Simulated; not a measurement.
# Gaps and forces of random alloy of the polar orthorhombic (Pca2_1) HfO2 with Si on Hf sites line, x = 0.125 (96 atoms) up the ladder of functionals

What does exact exchange change in random alloy of the polar orthorhombic (Pca2_1) HfO2 with Si on Hf sites line, x = 0.125 (96 atoms)?

Method: Kohn-Sham DFT, PBE, PAW (set soft_2), plane waves.

## Step 1: Set-up

The cell holds 96 atoms: 28 Hf, 64 O and 4 Si. Cell: a = 10.448 Å, b = 10.012 Å, c = 10.071 Å, α = 90.0°, β = 90.0°, γ = 90.0°. It derives from HfO2 (polar orthorhombic (Pca2_1) HfO2 with Si on Hf sites) and SiO2, repeated 2×2×2. Polar orthorhombic (Pca2_1) HfO2 with Si on Hf sites: 96 atoms, 4 of 32 Hf sites given to Si at random, cell and internal coordinates interpolated linearly between the end members (Vegard's rule); not relaxed, displaced by a Gaussian of 0.02 Å. Lattice constants are starting values near those of PBE.

Limits known from the start: The host structure and its lattice constant were typed by rule, without a check against the phase diagram. Only the Γ point is sampled, in a cell whose shortest periodic width is 10 Å. No spin–orbit coupling is included, so levels derived from the heavy atoms are approximate.

## Step 2: Plane-wave single point

The first run fixes the reference, at a cutoff of 420 eV.

Input file input.yaml:

```yaml
crystal:
  lattice:
    - [10.44778, 0.0, 0.0]
    - [0.0, 10.01162, 0.0]
    - [0.0, 0.0, 10.0711]
  atoms:
    - { symbol: Hf, position: [0.01861, 0.13128, 0.12895] }
    - { symbol: Hf, position: [0.48245, 0.36923, 0.37543] }
    - { symbol: Hf, position: [0.26884, 0.36598, 0.13063] }
    - { symbol: Hf, position: [0.23402, 0.13542, 0.37591] }
    - { symbol: O, position: [0.17938, 0.03023, 0.05525] }
    - { symbol: O, position: [0.31789, 0.46866, 0.30126] }
    - { symbol: O, position: [0.43008, 0.47016, 0.05081] }
    - { symbol: O, position: [0.07219, 0.0328, 0.304] }
    - { symbol: O, position: [0.36522, 0.23063, 0.00426] }
    - { symbol: O, position: [0.13471, 0.26746, 0.25555] }
    - { symbol: O, position: [0.11218, 0.26721, 0.00314] }
    - { symbol: O, position: [0.38488, 0.23066, 0.25447] }
    - { symbol: Hf, position: [0.01336, 0.13297, 0.6333] }
    - { symbol: Hf, position: [0.48592, 0.36712, 0.87824] }
    - { symbol: Hf, position: [0.26407, 0.37088, 0.6301] }
    - { symbol: Hf, position: [0.23328, 0.13288, 0.88417] }
    - { symbol: O, position: [0.18023, 0.03223, 0.5536] }
    - { symbol: O, position: [0.31933, 0.46672, 0.80231] }
    - { symbol: O, position: [0.4296, 0.47017, 0.55467] }
    - { symbol: O, position: [0.07178, 0.03157, 0.80476] }
    - { symbol: O, position: [0.36206, 0.2345, 0.50552] }
    - { symbol: O, position: [0.13593, 0.26898, 0.75435] }
    - { symbol: O, position: [0.11567, 0.27104, 0.50884] }
    - { symbol: O, position: [0.38383, 0.22912, 0.7535] }
    - { symbol: Hf, position: [0.01581, 0.63425, 0.13063] }
    - { symbol: Hf, position: [0.48063, 0.86689, 0.38164] }
    - { symbol: Si, position: [0.26594, 0.86902, 0.12956] }
    - { symbol: Hf, position: [0.23412, 0.63287, 0.38081] }
    - { symbol: O, position: [0.18038, 0.53124, 0.05167] }
    - { symbol: O, position: [0.32072, 0.96924, 0.30524] }
    - { symbol: O, position: [0.4323, 0.96937, 0.05225] }
    - { symbol: O, position: [0.06878, 0.53185, 0.30315] }
    - { symbol: O, position: [0.36284, 0.73209, 0.00327] }
    - { symbol: O, position: [0.13784, 0.76711, 0.25693] }
    - { symbol: O, position: [0.11427, 0.76919, 0.00233] }
    - { symbol: O, position: [0.38682, 0.73348, 0.25261] }
    - { symbol: Hf, position: [0.01499, 0.63257, 0.62727] }
    - { symbol: Hf, position: [0.4851, 0.86919, 0.87829] }
    - { symbol: Si, position: [0.26617, 0.86488, 0.62992] }
    - { symbol: Hf, position: [0.23141, 0.63474, 0.88081] }
    - { symbol: O, position: [0.17995, 0.52945, 0.55553] }
    - { symbol: O, position: [0.32377, 0.96529, 0.80545] }
    - { symbol: O, position: [0.43312, 0.96968, 0.55062] }
    - { symbol: O, position: [0.07165, 0.53064, 0.8018] }
    - { symbol: O, position: [0.36115, 0.7331, 0.50607] }
    - { symbol: O, position: [0.13531, 0.76904, 0.75223] }
    - { symbol: O, position: [0.11503, 0.76809, 0.50413] }
    - { symbol: O, position: [0.38631, 0.73374, 0.75599] }
    - { symbol: Hf, position: [0.51651, 0.13278, 0.13015] }
    - { symbol: Hf, position: [0.98568, 0.36796, 0.38136] }
    - { symbol: Hf, position: [0.76491, 0.36264, 0.13206] }
    - { symbol: Hf, position: [0.73869, 0.13338, 0.3798] }
    - { symbol: O, position: [0.67974, 0.03076, 0.05303] }
    - { symbol: O, position: [0.81785, 0.46797, 0.30102] }
    - { symbol: O, position: [0.93048, 0.46841, 0.05398] }
    - { symbol: O, position: [0.56967, 0.03297, 0.30342] }
    - { symbol: O, position: [0.86769, 0.22821, 0.00322] }
    - { symbol: O, position: [0.63823, 0.27305, 0.25401] }
    - { symbol: O, position: [0.61358, 0.26755, 0.00714] }
    - { symbol: O, position: [0.88595, 0.23336, 0.25386] }
    - { symbol: Hf, position: [0.51306, 0.13313, 0.631] }
    - { symbol: Si, position: [0.98698, 0.36728, 0.87877] }
    - { symbol: Hf, position: [0.76658, 0.36798, 0.63056] }
    - { symbol: Si, position: [0.73436, 0.13482, 0.88073] }
    - { symbol: O, position: [0.68365, 0.03322, 0.55431] }
    - { symbol: O, position: [0.81688, 0.4702, 0.80383] }
    - { symbol: O, position: [0.93155, 0.47109, 0.5522] }
    - { symbol: O, position: [0.57158, 0.02988, 0.80688] }
    - { symbol: O, position: [0.86095, 0.22848, 0.50122] }
    - { symbol: O, position: [0.6348, 0.26576, 0.75838] }
    - { symbol: O, position: [0.61287, 0.26532, 0.50671] }
    - { symbol: O, position: [0.88538, 0.22953, 0.75624] }
    - { symbol: Hf, position: [0.51669, 0.63163, 0.1328] }
    - { symbol: Hf, position: [0.98475, 0.87073, 0.381] }
    - { symbol: Hf, position: [0.76848, 0.86772, 0.12758] }
    - { symbol: Hf, position: [0.73919, 0.63141, 0.37961] }
    - { symbol: O, position: [0.67866, 0.53059, 0.05348] }
    - { symbol: O, position: [0.82039, 0.97032, 0.30656] }
    [... 12 atom lines left out ...]
    - { symbol: O, position: [0.9316, 0.97208, 0.55451] }
    - { symbol: O, position: [0.57169, 0.52925, 0.80128] }
    - { symbol: O, position: [0.86074, 0.73446, 0.504] }
    - { symbol: O, position: [0.63918, 0.76644, 0.75363] }
    - { symbol: O, position: [0.61368, 0.76984, 0.50462] }
    - { symbol: O, position: [0.8869, 0.73203, 0.75485] }
kpoints:
  mp_grid: { grid: [1, 1, 1] }
hamiltonian:
  xc: pbe
scf:
  occupations: { method: fixed }
output:
  forces: true
  stress: true
  populations: true
  dos:
    method: { smearing: { sigma: 0.08 } }
    de: 0.1
    projected: { site_lists: { Hf: [Hf], O: [O], Si: [Si] } }
  eigenvalues: true
  write_density: true
  write_potential: true
  volumetric_format: npy
```

Command:

```sh
dft run input.yaml --threads 4 --pin off --max-ram 8192MiB --backend cpu --events-out ev --progress --plain --runs-dir out
```

Numbers of over 12 decimals in the logs are rounded to 6 here.

The program printed:

```text
Engine: dft, x86_64-unknown-linux-gnu
Pseudopotentials: kind: paw
Pseudopotential: Hf, paw, valence charge 26, recommended cutoff 420 eV (normal), Hf.paw
Pseudopotential: O, paw, valence charge 6, recommended cutoff 420 eV (normal), O.paw
Pseudopotential: Si, paw, valence charge 4, recommended cutoff 420 eV (normal), Si.paw
[... 5 lines on functional and potentials left out ...]
Crystal: 96 atoms, lattice volume = 1053.429 Å³
Basis set: ecut = 420 eV, 20627 PW (Γ), exchange–correlation on 144×144×144 points (8 copies of the dense FFT grid, shifted against one another)
Bands: 677, of which v1, the nominal top of the filled ones, is band 564 counted from 1 (563 counted from 0)
Symmetry: 1 space group operations
Space group: P1 (ITA 1), of the structure as read, at distance tolerance 1.0e-4 Å
k-points: 1
[... 7 lines on functional and potentials left out ...]
Initial density: superposition of atomic densities (neutral atoms: chi_scale 0, normalization atom), corrected by the library's trained network
Initial wavefunctions: pseudopotential atomic-orbital guess
Functional: x = pbe(κ = 0.804, μ = 0.219515), c = pbe(β = 0.066725)
SCF iter   1: F=—  HF=-479200.563789 eV  |F-HF|=—  |Δ(HF+E_count)|=         —  Δρ=5.30e-3  dr2=5.43e-1  ethr=1.77e-3  ⟨swp⟩=5.0  Hψ=1868  notcnv=0  defer=110
preconditioner: auto → Resta (q_TF=auto, 2.760 Å⁻¹)  ε∞=5.5  [insulator: Δε(μ)=2.331 eV  Ē_g=17.680 eV  n_scr=372 (ndim 8)  ℏωp=37.5 eV  f_vac=0.038  ε∞_Penn≈5.5]
SCF iter   2: F=—  HF=-479200.476327 eV  |F-HF|=—  |Δ(HF+E_count)|=   8.75e-2  Δρ=2.77e-3  dr2=1.21e-1  ethr=4.81e-5  ⟨swp⟩=2.0  Hψ=973  notcnv=0  defer=111
SCF iter   3: F=—  HF=-479200.454080 eV  |F-HF|=—  |Δ(HF+E_count)|=   2.22e-2  Δρ=1.22e-3  dr2=2.61e-2  ethr=1.07e-5  ⟨swp⟩=3.0  Hψ=764  notcnv=0  defer=111
SCF iter   4: F=—  HF=-479200.448695 eV  |F-HF|=—  |Δ(HF+E_count)|=   5.38e-3  Δρ=4.06e-4  dr2=2.01e-3  ethr=2.31e-6  ⟨swp⟩=2.0  Hψ=1016  notcnv=0  defer=111
SCF iter   5: F=—  HF=-479200.448571 eV  |F-HF|=—  |Δ(HF+E_count)|=   1.24e-4  Δρ=3.10e-4  dr2=8.60e-4  ethr=1.78e-7  ⟨swp⟩=2.0  Hψ=1130  notcnv=0  defer=111
SCF iter   6: F=—  HF=-479200.448434 eV  |F-HF|=—  |Δ(HF+E_count)|=   1.36e-4  Δρ=6.37e-5  dr2=3.58e-5  ethr=7.63e-8  ⟨swp⟩=2.0  Hψ=1020  notcnv=0  defer=109
SCF iter   7: F=—  HF=-479200.449829 eV  |F-HF|=—  |Δ(HF+E_count)|=   1.39e-3  Δρ=3.25e-5  dr2=9.33e-6  ethr=3.18e-9  ⟨swp⟩=2.0  Hψ=1241  notcnv=0  defer=109
SCF iter   8: F=—  HF=-479200.449829 eV  |F-HF|=—  |Δ(HF+E_count)|=   5.46e-7  Δρ=1.33e-5  dr2=1.80e-6  ethr=8.27e-10  ⟨swp⟩=2.0  Hψ=1132  notcnv=0  defer=109
SCF iter   9: F=—  HF=-479200.449830 eV  |F-HF|=—  |Δ(HF+E_count)|=   3.87e-7  Δρ=5.56e-6  dr2=3.23e-7  ethr=1.60e-10  ⟨swp⟩=2.0  Hψ=1020  notcnv=0  defer=109
SCF iter  10: F=-479200.449830 eV  HF=-479200.449830 eV  |F-HF|=3.88e-8  |Δ(HF+E_count)|=   6.36e-8  Δρ=3.22e-6  dr2=9.73e-8  ethr=8.87e-12  ⟨swp⟩=18.0  Hψ=6037  notcnv=0
SCF 1 converged in 10 iterations: F = -479200.449830 eV  dr2 = 9.73e-8
  greatest PAW one-centre occupation: 0.999 electrons in one spin orbital (limit 2), on the Hf atom at site 50 (counted from 0), in its partial waves of l = 0
SCF converged after 10 iterations
Free energy (F): -479200.449830 eV
Harris-Foulkes:  -479200.449830 eV  (|F-HF|=3.88e-8)
Internal energy: -479200.449830 eV  (E = F + TS)
E sigma→0 (E₀):  -479200.449830 eV
Fermi energy:    14.140126 eV
--- Per-component energies (eV) ---
  E_band       = 456.472998
  E_kinetic    = 23221.878453
  E_local      = -180183.404743  (includes V_loc(G=0)·N_el)
  E_nonlocal   = -31640.602287
  E_hartree    = 82582.043478
  E_xc         = -13355.722209
  E_vxc        = -13685.375954  (∫ρ·V_xc dr)
  E_paw        = -206141.024000  (= ΣΔE_a)
  E_vpaw       = 37579.739758  (= ΣTr[D̂ρ^β])
  E_aug_tail   = 0.158327  (compensation charges beyond the density's cutoff)
  E_ewald      = -153683.776849
  E_smearing   = -0.000000  (= −TS)
  E_closure    = 0.000000  (closes the sum)
  Σ components = -479200.449830   (vs F -479200.449830, Δ=0.00e0)
--- Forces (eV/Å), atoms counted from 1 ---
  atom   1  Hf    -1.24324362     0.03428644     0.16276992
  atom   2  Hf     0.43525626    -1.01863550     1.49183734
  atom   3  Hf    -0.55566582     0.76237857    -1.02145843
  atom   4  Hf     0.58029100    -0.40416646     1.16326287
  atom   5  O      1.51005874    -2.52293315     1.51340575
  atom   6  O      0.08835827    -0.05949462     0.25988965
  atom   7  O     -0.12170759    -0.47169023     0.27507181
  atom   8  O     -0.46435363    -0.04620130    -0.05832554
  atom   9  O     -0.13168296     0.14991804     0.34648649
  atom  10  O      0.03924162     0.43683776    -0.42296572
  atom  11  O     -1.00516605     1.21130943    -1.25957267
  atom  12  O     -0.05800003     0.13786289    -0.11719897
  atom  13  Hf     0.84563075     0.03000757    -0.25586815
  atom  14  Hf    -0.39393039    -0.22118155    -0.13544872
[...]
atom  95  O     -0.24694700    -0.21314270     0.24963605
  atom  96  O      0.07499118     0.20226603     0.02415406
  max |Σ_I F_I| component: 1.45e-4 eV/Å
--- Stress (GPa, compression-positive) ---
        4.232942       0.191631       0.147643
        0.191631       3.508173       1.125556
        0.147643       1.125556       4.406383
  P = ⅓ Tr σ = 4.0492 GPa (40.492 kbar)
--- Band table (eV) ---
  k-point 0: bands = ["-46.4942", "-46.4868", "-46.4645", "-46.4481", [... 661 levels ...], "22.3190", "22.4331", "22.4583", "22.5321", "22.5603", "22.5672", "22.5977", "22.6267", "22.6732", "22.7110", "22.7619", "22.7771"]
--- Löwdin populations: 96 sites ---
  site symbol       q [e]
     0     Hf     24.5657
     1     Hf     24.5824
     2     Hf     24.5811
[...]
95      O      6.6705
  spilling = 0.002844 (of n_electrons = 1128.000000)
```

Elapsed: 31 s, on 4 threads of AMD EPYC 7B13 (Zen 3), shared host; peak memory 2.1 GiB; 1.9 min of CPU time.

Numbers from this run:

```
free energy                                      : -479200.4498 eV
free energy per atom                             : -4991.6714 eV/atom
SCF cycles                                       : 10
pressure                                         : 4.049 GPa
r.m.s. force component                           : 0.8408 eV/Å
longest force                                    : 3.337 eV/Å
Fermi energy                                     : 14.14 eV
gap (highest filled to lowest empty level) : 2.114 eV
spilling of the projection                       : 0.002844
```

The r.m.s. force component of 0.84 eV/Å and the pressure of 4.0 GPa set the scale for the differences below.

(Continued in part 2 of 3.)

[Logs are printed without paths, hosts, clocks, repeated set-up lines and the standing remarks that a program may print on its own settings, such as how far it seeks lower states.]

[Hosts, paths, dates, database ids (printed as entryN), source tags and the programs' standing remarks are cut or masked in the printed files.]
